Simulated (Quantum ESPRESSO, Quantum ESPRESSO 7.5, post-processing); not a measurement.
# Thickness dependence of 1T-SnS2

Aim: screening, gap and ionisation potential of 1T-SnS2 against the number of layers.

Program: Quantum ESPRESSO 7.5. Level of theory: plane-wave DFT, PBE, GBRV ultrasoft pseudopotentials (geometry by pw.x at PBE-D3(BJ), GBRV ultrasoft). Results are calculated unless marked as measured.

Most raw output is cut from this account.

### 1. Starting point

The cell holds 3 atoms: 2 S and 1 Sn. Cell: a = 3.700 Å, b = 3.700 Å, c = 18.815 Å, α = 90.0°, β = 90.0°, γ = 120.0°. It derives from SnS2. Vacuum lies along c.

### 2. Variable-cell relaxation, 1 layer

Cell and atoms are relaxed with a D3(BJ) correction; only the in-plane cell moves (cell_dofree = 2Dxy), and the cutoff is raised for the stress.

File n1.relax.in:

```
&control
  prefix = 'n1.relax'
  outdir = './out'
  pseudo_dir = './pseudo'
  nstep = 50
  forc_conv_thr = 0.0004
  calculation = 'vc-relax'
  etot_conv_thr = 1e-06
/
&system
  ibrav = 0
  nat = 3
  ntyp = 2
  ecutwfc = 50
  ecutrho = 250
  vdw_corr = 'grimme-d3'
  dftd3_version = 4
  occupations = 'smearing'
  smearing = 'fd'
  degauss = 0.004
/
&electrons
  conv_thr = 1e-09
  mixing_beta = 0.4
  electron_maxstep = 120
  mixing_mode = 'plain'
/
&ions
/
&cell
  cell_dofree = '2Dxy'
  press_conv_thr = 0.3
/
ATOMIC_SPECIES
  S   32.0600  s_pbe_v1.4.uspp.F.UPF
  Sn  118.7100  sn_pbe_v1.4.uspp.F.UPF
CELL_PARAMETERS angstrom
  3.70000000000000 0.00000000000000 0.00000000000000
  -1.85000000000000 3.20429399400242 0.00000000000000
  0.00000000000000 0.00000000000000 18.81516684265295
ATOMIC_POSITIONS crystal
  S   0.666666666667 0.333333333333 0.451763200990
  Sn  0.000000000000 0.000000000000 0.500000000000
  S   0.333333333333 0.666666666667 0.548236799010
K_POINTS automatic
  12 12 1 0 0 0
```

On the command line:

```console
> OMP_NUM_THREADS=1 mpirun -n 4 pw.x -nk 4 -in n1.relax.in > n1.relax.out
```

Run time: 3.4 min. Hardware: 4 MPI ranks of Arm Neoverse V2, shared host; peak memory 0.77 GiB; 14 min of CPU time.

Relaxation path:

```csv
step,energy less that of the first step (eV),largest force (eV/Å),volume (Å³)
1,0.0000,6.1592,223.07
2,-1.8321,3.9690,232.95
3,-2.8425,2.1890,240.81
4,-3.2488,0.7138,246.04
5,-3.3034,0.2697,245.87
6,-3.3488,0.0340,243.35
7,-3.4111,0.2969,237.87
8,-3.4823,0.4599,229.77
9,-3.5486,0.3873,217.88
10,-3.5623,0.1144,215.80
11,-3.5637,0.0040,216.48
12,-3.5637,0.0001,216.49
13,-3.5521,0.0000,216.49
```

```csv
cell as run,before,after,change
a (Å),3.700,3.645,-1.5 %
b (Å),3.700,3.645,-1.5 %
```

The atoms that moved most (Å, along periodic axes as changes of fractional coordinates times the final cell, across vacuum about the mean position):

```
atom     dx     dy      dz  length
  S1  0.000  0.000  -0.583   0.583
  S3  0.000  0.000   0.583   0.583
```

The relaxed structure:

```xyz
3
Lattice="3.6450 0.0000 0.0000 -1.8225 3.1567 0.0000 0.0000 0.0000 18.8152" Properties=species:S:1:pos:R:3
S     1.8225    1.0522    7.9173
Sn    0.0000    0.0000    9.4076
S     0.0000    2.1045   10.8979
```

 The last row is no step: it is a fresh SCF in the final cell with a new plane-wave basis, +12 meV from the row before, a sign that the cell is biased by the basis (Pulay stress).

Read from the output:

| Item | Value |
| --- | --- |
| free energy | -2824.1888 eV |
| Fermi energy | -1.798 eV |

### 3. Ground state, 1 layer: no field

The zero-field run is the reference. tefield and dipfield are on already, so that all runs share k-points and boundary.

Level of this step: plane-wave DFT, PBE, GBRV ultrasoft pseudopotentials (Quantum ESPRESSO 7.5).

File n1.f0.in:

```
&control
  prefix = 'n1.f0'
  outdir = './out'
  pseudo_dir = './pseudo'
  calculation = 'scf'
  tprnfor = .true.
  tefield = .true.
  dipfield = .true.
/
&system
  ibrav = 0
  nat = 3
  ntyp = 2
  ecutwfc = 40
  ecutrho = 200
  occupations = 'smearing'
  smearing = 'fd'
  degauss = 0.004
  edir = 3
  emaxpos = 0.97
  eopreg = 0.04
  eamp = 0.0
  nbnd = 17
/
&electrons
  conv_thr = 1e-09
  mixing_beta = 0.4
  electron_maxstep = 120
  mixing_mode = 'plain'
/
ATOMIC_SPECIES
  S   32.0600  s_pbe_v1.4.uspp.F.UPF
  Sn  118.7100  sn_pbe_v1.4.uspp.F.UPF
CELL_PARAMETERS angstrom
  3.64502380400000 0.00000000000000 0.00000000000000
  -1.82251190200000 3.15668321200000 0.00000000000000
  0.00000000000000 0.00000000000000 18.81516684300000
ATOMIC_POSITIONS crystal
  S   0.666666666700 0.333333333300 0.420791811200
  Sn  0.000000000000 0.000000000000 0.500000000000
  S   0.333333333300 0.666666666700 0.579208188800
K_POINTS automatic
  12 12 1 0 0 0
```

On the command line:

```console
> OMP_NUM_THREADS=1 mpirun -n 4 pw.x -nk 4 -in n1.f0.in > n1.f0.out
```

Run time: 42 s. Hardware: 4 MPI ranks; peak memory 0.6 GiB; 2.8 min of CPU time.

Numbers from this step:

```
free energy                          : -2823.4039 eV
Fermi energy                         : -1.797 eV
dipole along the normal              : -2.08e-5 e·Å
valence top, on the run's zero       : -2.613 eV
conduction bottom, on the run's zero : -1.055 eV
gap by band count                    : 1.558 eV
```

The run needed 12 iterations to bring the estimated error under 1e-09 Ry; the largest force on any atom, held or free, is 0.08 eV/Å.

### 4. Potential by pp.x, 1 layer

plot_num = 11 writes the bare and Hartree potential. It leaves out exchange and correlation, which fade slowly, so it flattens close to the surface.

File n1.f0.pot.in:

```
&inputpp
  prefix = 'n1.f0'
  outdir = './out'
  filplot = 'n1.f0.pot.dat'
  plot_num = 11
/
```

On the command line:

```console
> OMP_NUM_THREADS=1 mpirun -n 4 pp.x -in n1.f0.pot.in > n1.f0.pot.out
```

Run time: 0.9 s. Hardware: 4 MPI ranks; peak memory 0.09 GiB; 3.3 s of CPU time.

This step gave:

```
slope of the potential above                                          : 2.20e-5 eV/Å
upper vacuum line continued to the top atoms, over the valence top    : 6.728 eV
slope of the potential below                                          : -1.56e-5 eV/Å
lower vacuum line continued to the bottom atoms, over the valence top : 6.728 eV
vacuum level at the upper face over the valence top of the mesh       : 6.728 eV
vacuum level at the lower face over the valence top of the mesh       : 6.728 eV
```

Electrostatic potential energy of an electron, with the sawtooth; zero at the highest filled level of the SCF mesh. Potential energy, planar mean against z:

```
z (Å)  potential energy, planar mean (eV)
    0                                6.73
    1                                6.73
    2                                6.73
    3                                6.73
    4                                6.73
    5                                6.72
    6                                6.63
    7                                4.43
    8                               -8.62
    9                               -8.99
   10                               -6.55
   11                               -7.91
   12                                5.44
   13                                6.67
   14                                6.73
   15                                6.73
   16                                6.73
   17                                6.73
   18                                6.73
```

### 5. SCF with pw.x, 1 layer: field 0.1 V/Å

eamp is the field in Hartree atomic units (1 a.u. = 51.42 V/Å). With dipfield on, it is the field in the vacuum beside an isolated sheet. The run starts from the density of the one before.

n1.f1.in is the input of step 3 with these lines changed:

```diff
@@ -1,3 +1,3 @@
 &control
-  prefix = 'n1.f0'
+  prefix = 'n1.f1'
   outdir = './out'
@@ -21,3 +21,3 @@
   eopreg = 0.04
-  eamp = 0.0
+  eamp = 0.00194469
   nbnd = 17
@@ -29,2 +29,3 @@
   mixing_mode = 'plain'
+  startingpot = 'file'
 /
```

On the command line:

```console
> cp -r out/n1.f0.save out/n1.f1.save
> OMP_NUM_THREADS=1 mpirun -n 4 pw.x -nk 4 -in n1.f1.in > n1.f1.out
```

Elapsed: 39 s, on 4 MPI ranks; peak memory 0.57 GiB; 2.6 min of CPU time.

This step gave:

* free energy: -2823.4054 eV
* Fermi energy: -1.784 eV
* dipole along the normal: 0.03048 e·Å
* valence top, on the run's zero: -2.600 eV
* conduction bottom, on the run's zero: -1.041 eV

### 6. Self-consistent run, 1 layer: field −0.1 V/Å

The field is reversed. With a mirror plane this checks symmetry and convergence alone; for a polar sheet it tests linearity.

n1.f2.in is the input of step 5 with these lines changed:

```diff
@@ -1,3 +1,3 @@
 &control
-  prefix = 'n1.f1'
+  prefix = 'n1.f2'
   outdir = './out'
@@ -21,3 +21,3 @@
   eopreg = 0.04
-  eamp = 0.00194469
+  eamp = -0.00194469
   nbnd = 17
```

On the command line:

```console
> cp -r out/n1.f0.save out/n1.f2.save
> OMP_NUM_THREADS=1 mpirun -n 4 pw.x -nk 4 -in n1.f2.in > n1.f2.out
```

Run time: 38 s. Hardware: 4 MPI ranks; peak memory 0.45 GiB; 2.5 min of CPU time.

Numbers from this step:

```
Fermi energy                         : -1.812 eV
dipole along the normal              : -0.03048 e·Å
valence top, on the run's zero       : -2.628 eV
conduction bottom, on the run's zero : -1.069 eV
```

### 7. Potential by pp.x, 1 layer

File n1.f1.pot.in:

```
&inputpp
  prefix = 'n1.f1'
  outdir = './out'
  filplot = 'n1.f1.pot.dat'
  plot_num = 11
/
```

On the command line:

```console
> OMP_NUM_THREADS=1 mpirun -n 4 pp.x -in n1.f1.pot.in > n1.f1.pot.out
```

It took 0.89 s on 4 MPI ranks; peak memory 0.1 GiB.

Read from the output:

* slope of the potential above: 0.1000 eV/Å
* upper vacuum line continued to the top atoms, over the valence top: 6.638 eV
* slope of the potential below: 0.09998 eV/Å
* lower vacuum line continued to the bottom atoms, over the valence top: 6.819 eV

The slope in the vacuum is 0.100 eV/Å for an applied 0.10 V/Å, as it should be.

### 8. Band structure, 1 layer: no field

A bands run reads the converged density and follows the path given under K_POINTS.

n1.f0.bands.in is the input of step 6 with these lines changed:

```diff
@@ -1,7 +1,6 @@
 &control
-  prefix = 'n1.f2'
+  prefix = 'n1.f0.bands'
   outdir = './out'
   pseudo_dir = './pseudo'
-  calculation = 'scf'
-  tprnfor = .true.
+  calculation = 'bands'
   tefield = .true.
@@ -21,3 +20,3 @@
   eopreg = 0.04
-  eamp = -0.00194469
+  eamp = 0.0
   nbnd = 17
@@ -25,7 +24,6 @@
 &electrons
-  conv_thr = 1e-09
+  conv_thr = 1e-07
   mixing_beta = 0.4
   electron_maxstep = 120
-  mixing_mode = 'plain'
-  startingpot = 'file'
+  mixing_mode = 'local-TF'
 /
@@ -42,3 +40,7 @@
   S   0.333333333300 0.666666666700 0.579208188800
-K_POINTS automatic
-  12 12 1 0 0 0
+K_POINTS crystal_b
+4
+  0.0000000000 0.0000000000 0.0000000000 12
+  0.5000000000 0.0000000000 0.0000000000 12
+  0.3333333333 0.3333333333 0.0000000000 12
+  0.0000000000 0.0000000000 0.0000000000 1
```

On the command line:

```console
> cp -r out/n1.f0.save out/n1.f0.bands.save
> cp out/n1.f0.xml out/n1.f0.bands.xml
> OMP_NUM_THREADS=1 mpirun -n 4 pw.x -nk 4 -in n1.f0.bands.in > n1.f0.bands.out
```

Run time: 16 s. Hardware: 4 MPI ranks; peak memory 0.31 GiB; 62 s of CPU time.

This step gave:

- dipole along the normal: -2.08e-5 e·Å
- valence top, on the run's zero: -2.606 eV
- conduction bottom, on the run's zero: -1.055 eV
- gap by band count: 1.551 eV

Band numbers count within the set of bands kept for display. The electronic bands at the labelled points (eV, zero at the highest filled level of the SCF mesh; v1 is the highest filled band, c1 the lowest empty one):

```
  point     v4     v3     v2     v1    c1    c2    c3    c4
      Γ  -0.45  -0.45  -0.08  -0.08  2.49  3.91  5.50  5.50
halfway  -1.74  -1.54  -0.68  -0.07  2.61  4.95  6.19  6.44
      M  -2.21  -2.09  -0.56  -0.27  1.56  4.78  6.25  6.27
halfway  -3.05  -2.37  -0.76  -0.52  2.31  5.78  6.14  6.63
      K  -3.59  -3.19  -0.70  -0.70  2.63  6.07  6.07  7.56
halfway  -2.70  -1.30  -0.83  -0.38  2.92  5.60  5.92  6.35
      Γ  -0.45  -0.45  -0.08  -0.08  2.49  3.91  5.50  5.50
```

Along this path the valence top lies between Γ and M and the conduction bottom at M.

### 9. Polarisability from the dipole between 0 and 0.1 V/A, 1 layer

Numbers from this step:

```
change of slope in the vacuum : 0.10000 eV/Å
polarisability a cell         : 4.392 Å³
sheet polarisability 4πα/A    : 4.797 Å
```

Table of change of the potential energy, second field less first by z:

z (Å), change of the potential energy, second field less first (eV) and a bar from the least value:
```
        0     -0.350 ######
        1     -0.601 
        2     -0.501 ##
        3     -0.401 #####
        4     -0.301 #######
        5     -0.201 ##########
        6     -0.105 ############
        7     -0.032 ##############
        8     -0.009 ###############
        9     -0.005 ###############
       10      0.006 ###############
       11      0.011 ###############
       12      0.042 ################
       13      0.123 ##################
       14      0.220 ####################
       15      0.320 #######################
       16      0.420 #########################
       17      0.520 ############################
       18      0.620 ##############################
```

### 10. Relaxing cell and ions, 2 layers

Level of this step: plane-wave DFT, PBE-D3(BJ), GBRV ultrasoft pseudopotentials (Quantum ESPRESSO 7.5).

System of this step: 1T-SnS2, 2 layers, AA stacking. The cell holds 6 atoms: 4 S and 2 Sn. Its edges and angles: a = 3.700 Å, b = 3.700 Å, c = 23.930 Å, α = 90.0°, β = 90.0°, γ = 120.0°. It derives from SnS2. Vacuum lies along c.

File n2.relax.in:

```
&control
  prefix = 'n2.relax'
  outdir = './out'
  pseudo_dir = './pseudo'
  nstep = 50
  forc_conv_thr = 0.0004
  calculation = 'vc-relax'
  etot_conv_thr = 1e-06
/
&system
  ibrav = 0
  nat = 6
  ntyp = 2
  ecutwfc = 50
  ecutrho = 250
  vdw_corr = 'grimme-d3'
  dftd3_version = 4
  occupations = 'smearing'
  smearing = 'fd'
  degauss = 0.004
/
&electrons
  conv_thr = 1e-09
  mixing_beta = 0.4
  electron_maxstep = 120
  mixing_mode = 'plain'
/
&ions
/
&cell
  cell_dofree = '2Dxy'
  press_conv_thr = 0.3
/
ATOMIC_SPECIES
  S   32.0600  s_pbe_v1.4.uspp.F.UPF
  Sn  118.7100  sn_pbe_v1.4.uspp.F.UPF
CELL_PARAMETERS angstrom
  3.70000000000000 0.00000000000000 0.00000000000000
  -1.85000000000000 3.20429399400242 0.00000000000000
  0.00000000000000 0.00000000000000 23.93033368530590
ATOMIC_POSITIONS crystal
  S   0.666666666667 0.333333333333 0.355197721510
  Sn  0.000000000000 0.000000000000 0.393123787785
  S   0.333333333333 0.666666666667 0.431049854060
  S   0.666666666667 0.333333333333 0.568950145940
  Sn  0.000000000000 0.000000000000 0.606876212215
  S   0.333333333333 0.666666666667 0.644802278490
K_POINTS automatic
  12 12 1 0 0 0
```

On the command line:

```console
> OMP_NUM_THREADS=1 mpirun -n 4 pw.x -nk 4 -in n2.relax.in > n2.relax.out
```

The job ended after 19 min (4 MPI ranks; peak memory 1.1 GiB).

The steps of the relaxation (22 of 23):

```
step  energy less that of the first step (eV)  largest force (eV/Å)  volume (Å³)
   1                                   0.0000                6.1658       283.72
   2                                  -4.0123                3.5101       303.54
   3                                  -5.7521                1.6985       318.22
   4                                  -6.2025                0.7833       323.23
   5                                  -6.3635                0.2752       322.20
   6                                  -6.5153                0.1638       316.16
   7                                  -6.6635                0.4436       307.11
   8                                  -6.8308                0.5942       293.78
   9                                  -6.9232                0.3690       280.17
  10                                  -6.9331                0.1868       281.53
  11                                  -6.9379                0.1942       282.14
  13                                  -6.9557                0.2256       282.60
  14                                  -6.9740                0.2261       282.37
  15                                  -6.9992                0.2407       281.73
  16                                  -7.0296                0.2515       280.40
  17                                  -7.0608                0.2088       278.43
  18                                  -7.0754                0.0780       276.23
  19                                  -7.0761                0.0274       275.96
  20                                  -7.0761                0.0127       275.85
  21                                  -7.0762                0.0043       275.82
  22                                  -7.0762                0.0045       275.80
  23                                  -7.0542                0.0045       275.80
```

```
cell as run  before  after  change
      a (Å)   3.700  3.648  -1.4 %
      b (Å)   3.700  3.648  -1.4 %
```

The atoms that moved most (Å, along periodic axes as changes of fractional coordinates times the final cell, across vacuum about the mean position):

| atom | dx | dy | dz | length |
| --- | --- | --- | --- | --- |
| S1 | 0.000 | 0.000 | -0.965 | 0.965 |
| S6 | 0.000 | 0.000 | 0.965 | 0.965 |
| Sn5 | 0.000 | 0.000 | 0.383 | 0.383 |
| Sn2 | 0.000 | 0.000 | -0.383 | 0.383 |
| S4 | 0.000 | 0.000 | -0.197 | 0.197 |
| S3 | 0.000 | 0.000 | 0.197 | 0.197 |

Final coordinates:

```cif
data_structure
_symmetry_space_group_name_H-M 'P 1'
_symmetry_Int_Tables_number 1
_cell_length_a 3.6480
_cell_length_b 3.6480
_cell_length_c 23.9303
_cell_angle_alpha 90.000
_cell_angle_beta 90.000
_cell_angle_gamma 120.000
_cell_volume 275.80
loop_
_atom_site_label
_atom_site_type_symbol
_atom_site_fract_x
_atom_site_fract_y
_atom_site_fract_z
_atom_site_occupancy
S1 S 0.66667 0.33333 0.31488 1
Sn2 Sn 0.00000 0.00000 0.37711 1
S3 S 0.33333 0.66667 0.43927 1
S4 S 0.66667 0.33333 0.56073 1
Sn5 Sn 0.00000 0.00000 0.62289 1
S6 S 0.33333 0.66667 0.68512 1
```

 The last row is no step: it is a fresh SCF in the final cell with a new plane-wave basis, +22 meV from the row before, a sign that the cell is biased by the basis (Pulay stress).

Read from the output:

```
free energy  : -5648.5627 eV
Fermi energy : 0.5533 eV
```

### 11. Ground state, 2 layers: no field

Level of this step: plane-wave DFT, PBE, GBRV ultrasoft pseudopotentials (Quantum ESPRESSO 7.5).

File n2.f0.in:

```
&control
  prefix = 'n2.f0'
  outdir = './out'
  pseudo_dir = './pseudo'
  calculation = 'scf'
  tprnfor = .true.
  tefield = .true.
  dipfield = .true.
/
&system
  ibrav = 0
  nat = 6
  ntyp = 2
  ecutwfc = 40
  ecutrho = 200
  occupations = 'smearing'
  smearing = 'fd'
  degauss = 0.004
  edir = 3
  emaxpos = 0.97
  eopreg = 0.04
  eamp = 0.0
  nbnd = 30
/
&electrons
  conv_thr = 1e-09
  mixing_beta = 0.4
  electron_maxstep = 120
  mixing_mode = 'plain'
/
ATOMIC_SPECIES
  S   32.0600  s_pbe_v1.4.uspp.F.UPF
  Sn  118.7100  sn_pbe_v1.4.uspp.F.UPF
CELL_PARAMETERS angstrom
  3.64801437900000 0.00000000000000 0.00000000000000
  -1.82400718900000 3.15927312500000 0.00000000000000
  0.00000000000000 0.00000000000000 23.93033368500000
ATOMIC_POSITIONS crystal
  S   0.666666666700 0.333333333300 0.314877673900
  Sn  0.000000000000 0.000000000000 0.377108841200
  S   0.333333333300 0.666666666700 0.439269992700
  S   0.666666666700 0.333333333300 0.560730007300
  Sn  0.000000000000 0.000000000000 0.622891158800
  S   0.333333333300 0.666666666700 0.685122326100
K_POINTS automatic
  12 12 1 0 0 0
```

On the command line:

```console
> OMP_NUM_THREADS=1 mpirun -n 4 pw.x -nk 4 -in n2.f0.in > n2.f0.out
```

It took 2.2 min on 4 MPI ranks; peak memory 0.73 GiB.

This step gave:

| Item | Value |
| --- | --- |
| free energy | -5646.7652 eV |
| Fermi energy | 0.5535 eV |
| dipole along the normal | 0 e·Å |
| valence top, on the run's zero | -0.2338 eV |
| conduction bottom, on the run's zero | 1.256 eV |
| gap by band count | 1.490 eV |

### 12. Potential by pp.x, 2 layers

File n2.f0.pot.in:

```
&inputpp
  prefix = 'n2.f0'
  outdir = './out'
  filplot = 'n2.f0.pot.dat'
  plot_num = 11
/
```

On the command line:

```console
> OMP_NUM_THREADS=1 mpirun -n 4 pp.x -in n2.f0.pot.in > n2.f0.pot.out
```

It took 0.96 s on 4 MPI ranks; peak memory 0.11 GiB.

This step gave:

| Item | Value |
| --- | --- |
| slope of the potential above | 3.42e-5 eV/Å |
| upper vacuum line continued to the top atoms, over the valence top | 6.699 eV |
| slope of the potential below | -2.31e-5 eV/Å |
| lower vacuum line continued to the bottom atoms, over the valence top | 6.699 eV |
| vacuum level at the upper face over the valence top of the mesh | 6.699 eV |
| vacuum level at the lower face over the valence top of the mesh | 6.699 eV |

(Continued in part 2 of 2.)

[Logs are printed without paths, hosts, clocks, repeated set-up lines and the standing remarks that a program may print on its own settings, such as how far it seeks lower states.]

[Hosts, paths, dates, database ids (printed as entryN), source tags and the programs' standing remarks are cut or masked in the printed files.]

[Maps of the electrostatic potential energy from the unnamed code leave out the sawtooth potential of an applied field or a dipole correction, so their vacuum need not be flat; planar profiles and work functions include it.]
